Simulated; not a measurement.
**Twisted Ti3C2O2 MXene bilayer, 46.83° (266 atoms): taking the cell apart**

How much energy holds the two parts of twisted Ti3C2O2 MXene bilayer, 46.83° (266 atoms) together, how does it fall off with distance, and how much does it hang on the functional?

Method: Kohn-Sham DFT, PBE+D3(BJ), PAW (set soft_2), plane waves.

## (1) The structure

The cell holds 266 atoms: 114 Ti, 76 C and 76 O. Its edges and angles: a = 13.251 Å, b = 13.251 Å, c = 28.520 Å, α = 90.0°, β = 90.0°, γ = 120.0°. It derives from Ti3C2O2 (Ti3C2O2 MXene). Ti3C2O2 MXene (a = 3.04 Å) under Ti3C2O2 MXene (a = 3.04 Å), bilayer, commensurate cell of 19 unit cells a layer, twist 46.83 deg; facing planes 2.72 Å apart; 12 Å of vacuum; layers as built, displaced by a Gaussian of 0.01 Å. Regions: layer 1, 133 atoms (57 Ti, 38 C and 38 O); layer 2, 133 atoms (57 Ti, 38 C and 38 O). Vacuum lies along c.

Limits known from the start: The main run has no spin polarisation, so moments on Ti can't form in it, and no Hubbard term.

## (2) Single point at the start

The forces at the start show how far the geometry lies from a minimum of this functional.

Contents of input.yaml:

```yaml
crystal:
  lattice:
    - [13.2511, 0.0, 0.0]
    - [-6.62555, 11.47579, 0.0]
    - [0.0, 0.0, 28.52]
  atoms:
    - { symbol: Ti, position: [0.05276, 0.63158, 0.33138] }
    - { symbol: C, position: [0.17616, 0.77317, 0.37643] }
    - { symbol: C, position: [0.19372, 0.6502, 0.287] }
    - { symbol: Ti, position: [0.19305, 0.64867, 0.42089] }
    - { symbol: Ti, position: [0.17719, 0.77314, 0.24133] }
    - { symbol: O, position: [0.05157, 0.63097, 0.45252] }
    - { symbol: O, position: [0.05428, 0.63263, 0.21074] }
    - { symbol: Ti, position: [0.15795, 0.89474, 0.33111] }
    - { symbol: C, position: [0.28117, 0.03386, 0.3751] }
    - { symbol: C, position: [0.2984, 0.91337, 0.28708] }
    - { symbol: Ti, position: [0.29917, 0.91311, 0.42108] }
    - { symbol: Ti, position: [0.28031, 0.03581, 0.24159] }
    - { symbol: O, position: [0.15792, 0.89678, 0.45236] }
    - { symbol: O, position: [0.15804, 0.89552, 0.2106] }
    - { symbol: Ti, position: [0.99998, 0.99942, 0.33111] }
    - { symbol: C, position: [0.12227, 0.13913, 0.37638] }
    - { symbol: C, position: [0.13937, 0.01802, 0.28711] }
    - { symbol: Ti, position: [0.14104, 0.01774, 0.42101] }
    - { symbol: Ti, position: [0.12394, 0.14114, 0.24148] }
    - { symbol: O, position: [0.99867, 0.00106, 0.45277] }
    - { symbol: O, position: [0.9981, 0.99912, 0.21035] }
    - { symbol: Ti, position: [0.10498, 0.26328, 0.33136] }
    - { symbol: C, position: [0.22856, 0.40465, 0.37569] }
    - { symbol: C, position: [0.24787, 0.28176, 0.2859] }
    - { symbol: Ti, position: [0.24652, 0.28171, 0.41998] }
    - { symbol: Ti, position: [0.2263, 0.4021, 0.24209] }
    - { symbol: O, position: [0.10306, 0.26143, 0.45238] }
    - { symbol: O, position: [0.10524, 0.26226, 0.21027] }
    - { symbol: Ti, position: [0.21065, 0.52725, 0.33153] }
    - { symbol: C, position: [0.3339, 0.66677, 0.37596] }
    - { symbol: C, position: [0.35139, 0.54516, 0.28702] }
    - { symbol: Ti, position: [0.35, 0.54422, 0.42066] }
    [... 228 atom lines left out ...]
    - { symbol: C, position: [0.33034, 0.70688, 0.71341] }
    - { symbol: C, position: [0.34729, 0.84674, 0.62404] }
    - { symbol: Ti, position: [0.34625, 0.84499, 0.75823] }
    - { symbol: Ti, position: [0.32894, 0.70644, 0.57877] }
    - { symbol: O, position: [0.46762, 0.82766, 0.78942] }
    - { symbol: O, position: [0.47136, 0.83065, 0.54842] }
kpoints:
  mp_grid: { grid: [3, 3, 1] }
hamiltonian:
  xc: pbe
  dispersion: d3bj
scf:
  occupations: { method: gaussian, width: 0.05 }
output:
  forces: true
```

Started as:

```console
> dft run input.yaml --threads 5 --pin off --max-ram 81920MiB --backend cuda --events-out ev --progress --plain --runs-dir out
```

Numbers of over 12 decimals in the logs are rounded to 6 here.

The program printed:

```text
Engine: dft, x86_64-unknown-linux-gnu
Pseudopotentials: kind: paw
Pseudopotential: Ti, paw, valence charge 12, recommended cutoff 420 eV (normal), Ti.paw
Pseudopotential: C, paw, valence charge 4, recommended cutoff 420 eV (normal), C.paw
Pseudopotential: O, paw, valence charge 6, recommended cutoff 420 eV (normal), O.paw
Functional definition: PBE
  parameter kappa = 0.804
  parameter beta = 0.066725
  exchange = pbe_x(kappa = kappa, mu = beta*pi^2/3)
  correlation = pbe_c(beta = beta)
GPU FFT provider: cuFFT
GPU libraries: cuBLAS 13.8.2, cuFFT 12.4.0, cuSOLVER 12.3.4
Crystal: 266 atoms, lattice volume = 4336.946 Å³
Basis set: ecut = 420 eV, 84779 PW (Γ), exchange–correlation on 180×180×384 points (8 copies of the dense FFT grid, shifted against one another)
Bands: 1330, of which v1, the nominal top of the filled ones, is band 1064 counted from 1 (1063 counted from 0)
Symmetry: 1 space group operations
Space group: P1 (ITA 1), of the structure as read, at distance tolerance 1.6e-4 Å
k-points: 5 of 9 (time reversal used)
Non-local potential: Ti, projectors of the file, l = 0: 3, l = 1: 2, l = 2: 3, l = 3: 1
Non-local potential: C, projectors of the file, l = 0: 2, l = 1: 2, l = 2: 1
Non-local potential: O, projectors of the file, l = 0: 2, l = 1: 2, l = 2: 1
PAW form: soft (Blöchl's): semilocal exchange-correlation on the pseudo side does not see the compensation charge
PAW one-centre angular grid: Ti, 590 points (default); XC on 64 Gauss nodes
PAW one-centre angular grid: C, 110 points (default); XC on 64 Gauss nodes
PAW one-centre angular grid: O, 110 points (default); XC on 64 Gauss nodes
Initial density: superposition of atomic densities (neutral atoms: chi_scale 0, normalization atom), corrected by the library's trained network
Initial wavefunctions: pseudopotential atomic-orbital guess
GPU buffer pool allocated for 1555200 grid points (all kernels)
GPU transforms: local potential and band sums: pruned to the plane-wave sphere, on 90×90×192
Functional: x = pbe(κ = 0.804, μ = 0.219515), c = pbe(β = 0.066725)
SCF iter   1: F=—  HF=-347500.657803 eV  |F-HF|=—  |Δ(HF+E_count)|=         —  Δρ=7.23e-3  dr2=9.26e0  ethr=1.77e-3  ⟨swp⟩=6.0  Hψ=27471  notcnv=0  defer=528
preconditioner: auto → LDOS  [metal: Δε(μ)=0.008 eV  Ē_g=8.180 eV  σ=0.050 eV  W_gap=0.09  n_scr=1016 (ndim 8)  ℏωp=19.7 eV  f_vac=0.360  D(μ)=52.12/eV (n_scr^D=246)  β→1.0]
SCF iter   2: F=—  HF=-347500.314306 eV  |F-HF|=—  |Δ(HF+E_count)|=   3.43e-1  Δρ=6.24e-3  dr2=4.55e0  ethr=4.35e-4  ⟨swp⟩=2.2  Hψ=8808  notcnv=0  defer=1244
SCF iter   3: F=—  HF=-347499.862552 eV  |F-HF|=—  |Δ(HF+E_count)|=   4.52e-1  Δρ=1.63e-3  dr2=2.30e-1  ethr=2.14e-4  ⟨swp⟩=2.0  Hψ=7745  notcnv=0  defer=1244
SCF iter   4: F=—  HF=-347499.857878 eV  |F-HF|=—  |Δ(HF+E_count)|=   4.67e-3  Δρ=4.25e-4  dr2=1.32e-2  ethr=1.08e-5  ⟨swp⟩=3.0  Hψ=9161  notcnv=0  defer=1244
SCF iter   5: F=—  HF=-347499.832776 eV  |F-HF|=—  |Δ(HF+E_count)|=   2.51e-2  Δρ=1.32e-4  dr2=9.84e-4  ethr=6.21e-7  ⟨swp⟩=3.0  Hψ=10420  notcnv=0  defer=1244
SCF iter   6: F=—  HF=-347499.832956 eV  |F-HF|=—  |Δ(HF+E_count)|=   1.81e-4  Δρ=4.00e-5  dr2=1.65e-4  ethr=4.62e-8  ⟨swp⟩=2.2  Hψ=10155  notcnv=0  defer=1244
SCF iter   7: F=—  HF=-347499.848223 eV  |F-HF|=—  |Δ(HF+E_count)|=   1.53e-2  Δρ=1.12e-5  dr2=1.01e-5  ethr=7.77e-9  ⟨swp⟩=2.0  Hψ=9244  notcnv=0  defer=1244
SCF iter   8: F=—  HF=-347499.847282 eV  |F-HF|=—  |Δ(HF+E_count)|=   9.42e-4  Δρ=6.15e-6  dr2=2.94e-6  ethr=4.74e-10  ⟨swp⟩=3.0  Hψ=13166  notcnv=0  defer=1244
SCF iter   9: F=—  HF=-347499.847283 eV  |F-HF|=—  |Δ(HF+E_count)|=   1.10e-6  Δρ=2.03e-6  dr2=1.99e-7  ethr=1.38e-10  ⟨swp⟩=2.0  Hψ=7704  notcnv=0  defer=1244
SCF iter  10: F=-347499.847284 eV  HF=-347499.847284 eV  |F-HF|=1.11e-9  |Δ(HF+E_count)|=   5.61e-7  Δρ=8.54e-7  dr2=3.17e-8  ethr=4.70e-12  ⟨swp⟩=4.2  Hψ=19921  notcnv=0
SCF 1 converged in 10 iterations: F = -347499.847284 eV  dr2 = 3.17e-8
  greatest PAW one-centre occupation: 0.999 electrons in one spin orbital (limit 2), on the Ti atom at site 262 (counted from 0), in its partial waves of l = 0
SCF converged after 10 iterations
Free energy (F): -347499.847284 eV
Harris-Foulkes:  -347499.847284 eV  (|F-HF|=1.11e-9)
Internal energy: -347499.776882 eV  (E = F + TS)
E sigma→0 (E₀):  -347499.812083 eV
Entropy (-TS):   -0.070402 eV (-0.265 meV/atom)
Fermi energy:    5.951555 eV
--- Per-component energies (eV) ---
  E_band       = -30758.172180
  E_kinetic    = 51209.426130
  E_local      = -1689810.633641  (includes V_loc(G=0)·N_el)
  E_nonlocal   = 6180.081240
  E_hartree    = 824924.680099
  E_xc         = -20557.802658
  E_vxc        = -25835.496140  (∫ρ·V_xc dr)
  E_paw        = -138749.942660  (= ΣΔE_a)
  E_vpaw       = -22351.071145  (= ΣTr[D̂ρ^β])
  E_aug_tail   = 0.204787  (compensation charges beyond the density's cutoff)
  E_ewald      = 619386.774247
  E_disp       = -82.564426  (pairwise vdW)
  E_smearing   = -0.070402  (= −TS)
  E_closure    = 0.000000  (closes the sum)
  Σ components = -347499.847284   (vs F -347499.847284, Δ=0.00e0)
--- Forces (eV/Å), atoms counted from 1 ---
  atom   1  Ti    -0.02438098     0.15969982    -0.03884410
  atom   2  C      0.00520767    -0.25254926    -0.73186943
  atom   3  C      0.01363177    -0.11844988     0.60339583
  atom   4  Ti    -0.11829381     0.08056857     0.24346649
  atom   5  Ti    -0.03583342    -0.14656609    -0.00322004
  atom   6  O      0.18413328     0.00768644    -0.01474750
  atom   7  O     -0.07711266    -0.14368554    -0.19958959
  atom   8  Ti     0.02028728    -0.10901052     0.07865945
  atom   9  C     -0.27182656     0.27721812    -0.11956885
  atom  10  C      0.06423878    -0.20951590     0.59537402
  atom  11  Ti    -0.03410675    -0.25145122     0.06868882
  atom  12  Ti     0.33723502     0.13730003    -0.10554720
  atom  13  O      0.21686388    -0.14982312     0.02706660
  atom  14  O      0.03167444    -0.01959805    -0.20477475
[...]
atom 265  O      0.33566979     0.09256398     0.16679543
  atom 266  O     -0.13357401    -0.29714047    -0.37306712
  max |Σ_I F_I| component: 5.26e-5 eV/Å
```

The job ended after 19 s (1 × NVIDIA H100 80GB HBM3 with 5 threads of AMD EPYC 7R13 (Zen 3), shared host; peak memory 2.2 GiB).

The program notes that it cut back its plan to fit the GPU's memory.

The r.m.s. force at the start is 0.27 eV/Å.

## (3) Relaxation

With the cell held, the atoms are moved downhill towards a nearby minimum.

Contents of input.yaml:

```yaml
crystal:
  lattice:
    - [13.2511, 0.0, 0.0]
    - [-6.62555, 11.47579, 0.0]
    - [0.0, 0.0, 28.52]
  atoms:
    [... the 266 atom lines of step 2 ...]
kpoints:
  mp_grid: { grid: [3, 3, 1] }
hamiltonian:
  xc: pbe
  dispersion: d3bj
scf:
  occupations: { method: gaussian, width: 0.05 }
output:
  forces: true
relax:
  f_tol: 0.05
  max_steps: 120
```

The program printed:

```text
[...]
GPU FFT provider: cuFFT
GPU libraries: cuBLAS 13.8.2, cuFFT 12.4.0, cuSOLVER 12.3.4
Crystal: 266 atoms, lattice volume = 4336.946 Å³
Basis set: ecut = 420 eV, 84779 PW (Γ), exchange–correlation on 180×180×384 points (8 copies of the dense FFT grid, shifted against one another)
Bands: 1330, of which v1, the nominal top of the filled ones, is band 1064 counted from 1 (1063 counted from 0)
Symmetry: 1 space group operations
[...]
k-points: 5 of 9 (time reversal used)
[...]
GPU buffer pool allocated for 1555200 grid points (all kernels)
[...]
SCF iter   1: F=—  HF=-347500.657802 eV  |F-HF|=—  |Δ(HF+E_count)|=         —  Δρ=7.23e-3  dr2=9.26e0  ethr=1.77e-3  ⟨swp⟩=6.0  Hψ=27471  notcnv=0  defer=528
[...]
SCF iter   7: F=-347499.847273 eV  HF=-347499.847271 eV  |F-HF|=2.49e-6  |Δ(HF+E_count)|=   4.62e-5  Δρ=1.07e-5  dr2=1.22e-5  ethr=2.94e-9  ⟨swp⟩=2.2  Hψ=19566  notcnv=0
SCF 1 converged in 7 iterations: F = -347499.847273 eV  dr2 = 1.22e-5
[...]
relax step   1: F+E_penalty+E_count = -347499.84727323 eV  Δ(F+E_penalty+E_count) = +0.000e0 eV  max|allowed force component| = 1.054e0 eV/Å  Δτ_max = 0.0000 Å  (7 SCF iters, dr2 threshold 6.25e-5 eV, accepted)
[...]
relax step   2: F+E_penalty+E_count = -347500.98319040 eV  Δ(F+E_penalty+E_count) = -1.136e0 eV  max|allowed force component| = 2.615e-1 eV/Å  Δτ_max = 0.0902 Å  (8 SCF iters, dr2 threshold 6.94e-5 eV, accepted)
[...]
relax step   3: F+E_penalty+E_count = -347501.14646968 eV  Δ(F+E_penalty+E_count) = -1.633e-1 eV  max|allowed force component| = 3.442e-2 eV/Å  Δτ_max = 0.0266 Å  (8 SCF iters, dr2 threshold 4.27e-6 eV, accepted)
[...]
relax step   4: F+E_penalty+E_count = -347501.14646979 eV  Δ(F+E_penalty+E_count) = -1.090e-7 eV  max|allowed force component| = 3.447e-2 eV/Å  Δτ_max = 0.0000 Å  (3 SCF iters, accepted)
SCF converged after 3 iterations
Free energy (F): -347501.146470 eV
[...]
Internal energy: -347501.086070 eV  (E = F + TS)
E sigma→0 (E₀):  -347501.116270 eV
Entropy (-TS):   -0.060400 eV (-0.227 meV/atom)
Fermi energy:    6.025622 eV
[...]
--- Forces (eV/Å), atoms counted from 1 ---
  atom   1  Ti    -0.00119393    -0.00391179    -0.00181317
  atom   2  C      0.00051271     0.00707028    -0.00458690
  atom   3  C      0.00642794     0.01070581     0.00116118
  atom   4  Ti     0.00396859    -0.00149636     0.00773189
  atom   5  Ti    -0.00898763    -0.00577079     0.01149079
  atom   6  O     -0.00565716     0.00813868    -0.00023080
  atom   7  O      0.00312715     0.02136535    -0.00851539
  atom   8  Ti     0.00277624     0.00013342     0.00788245
  atom   9  C     -0.00205214     0.00120186     0.00040327
  atom  10  C     -0.00039552     0.00367093     0.00532001
  atom  11  Ti    -0.00328639    -0.00410397     0.00129119
  atom  12  Ti     0.00301264    -0.00002808     0.02009578
  atom  13  O     -0.00262177    -0.00403844     0.00618137
  atom  14  O      0.00591284    -0.00234270    -0.02260929
[...]
atom 265  O     -0.00872210     0.00071327     0.00508498
  atom 266  O     -0.00230622     0.00780040    -0.00660753
  max |Σ_I F_I| component: 3.55e-6 eV/Å
--- Relaxed structure (4 steps of the walk, 4 accepted, 0 SCFs on fresh bases) ---
  F+E_penalty+E_count = -347501.14646979 eV   max|allowed force component| = 3.447e-2 eV/Å
  atoms:
    - { symbol: Ti, position: [0.052747, 0.631624, 0.332992] }
    - { symbol: C, position: [0.175732, 0.771981, 0.376401] }
    - { symbol: C, position: [0.193029, 0.649201, 0.289435] }
    - { symbol: Ti, position: [0.193031, 0.649208, 0.422200] }
[...]
- { symbol: O, position: [0.469912, 0.828600, 0.546163] }
```

The job ended after 60 s (1 × NVIDIA H100 80GB HBM3 with 5 threads; peak memory 2.8 GiB; 77 s of CPU time).

The relaxation converged after 4 steps, 1.30 eV below its start, with a largest force component of 0.034 eV/Å.

[end of part 1 of 4]

[Logs are printed without paths, hosts, clocks, repeated set-up lines and the standing remarks that a program may print on its own settings, such as how far it seeks lower states.]

[Hosts, paths, dates, database ids (printed as entryN), source tags and the programs' standing remarks are cut or masked in the printed files.]
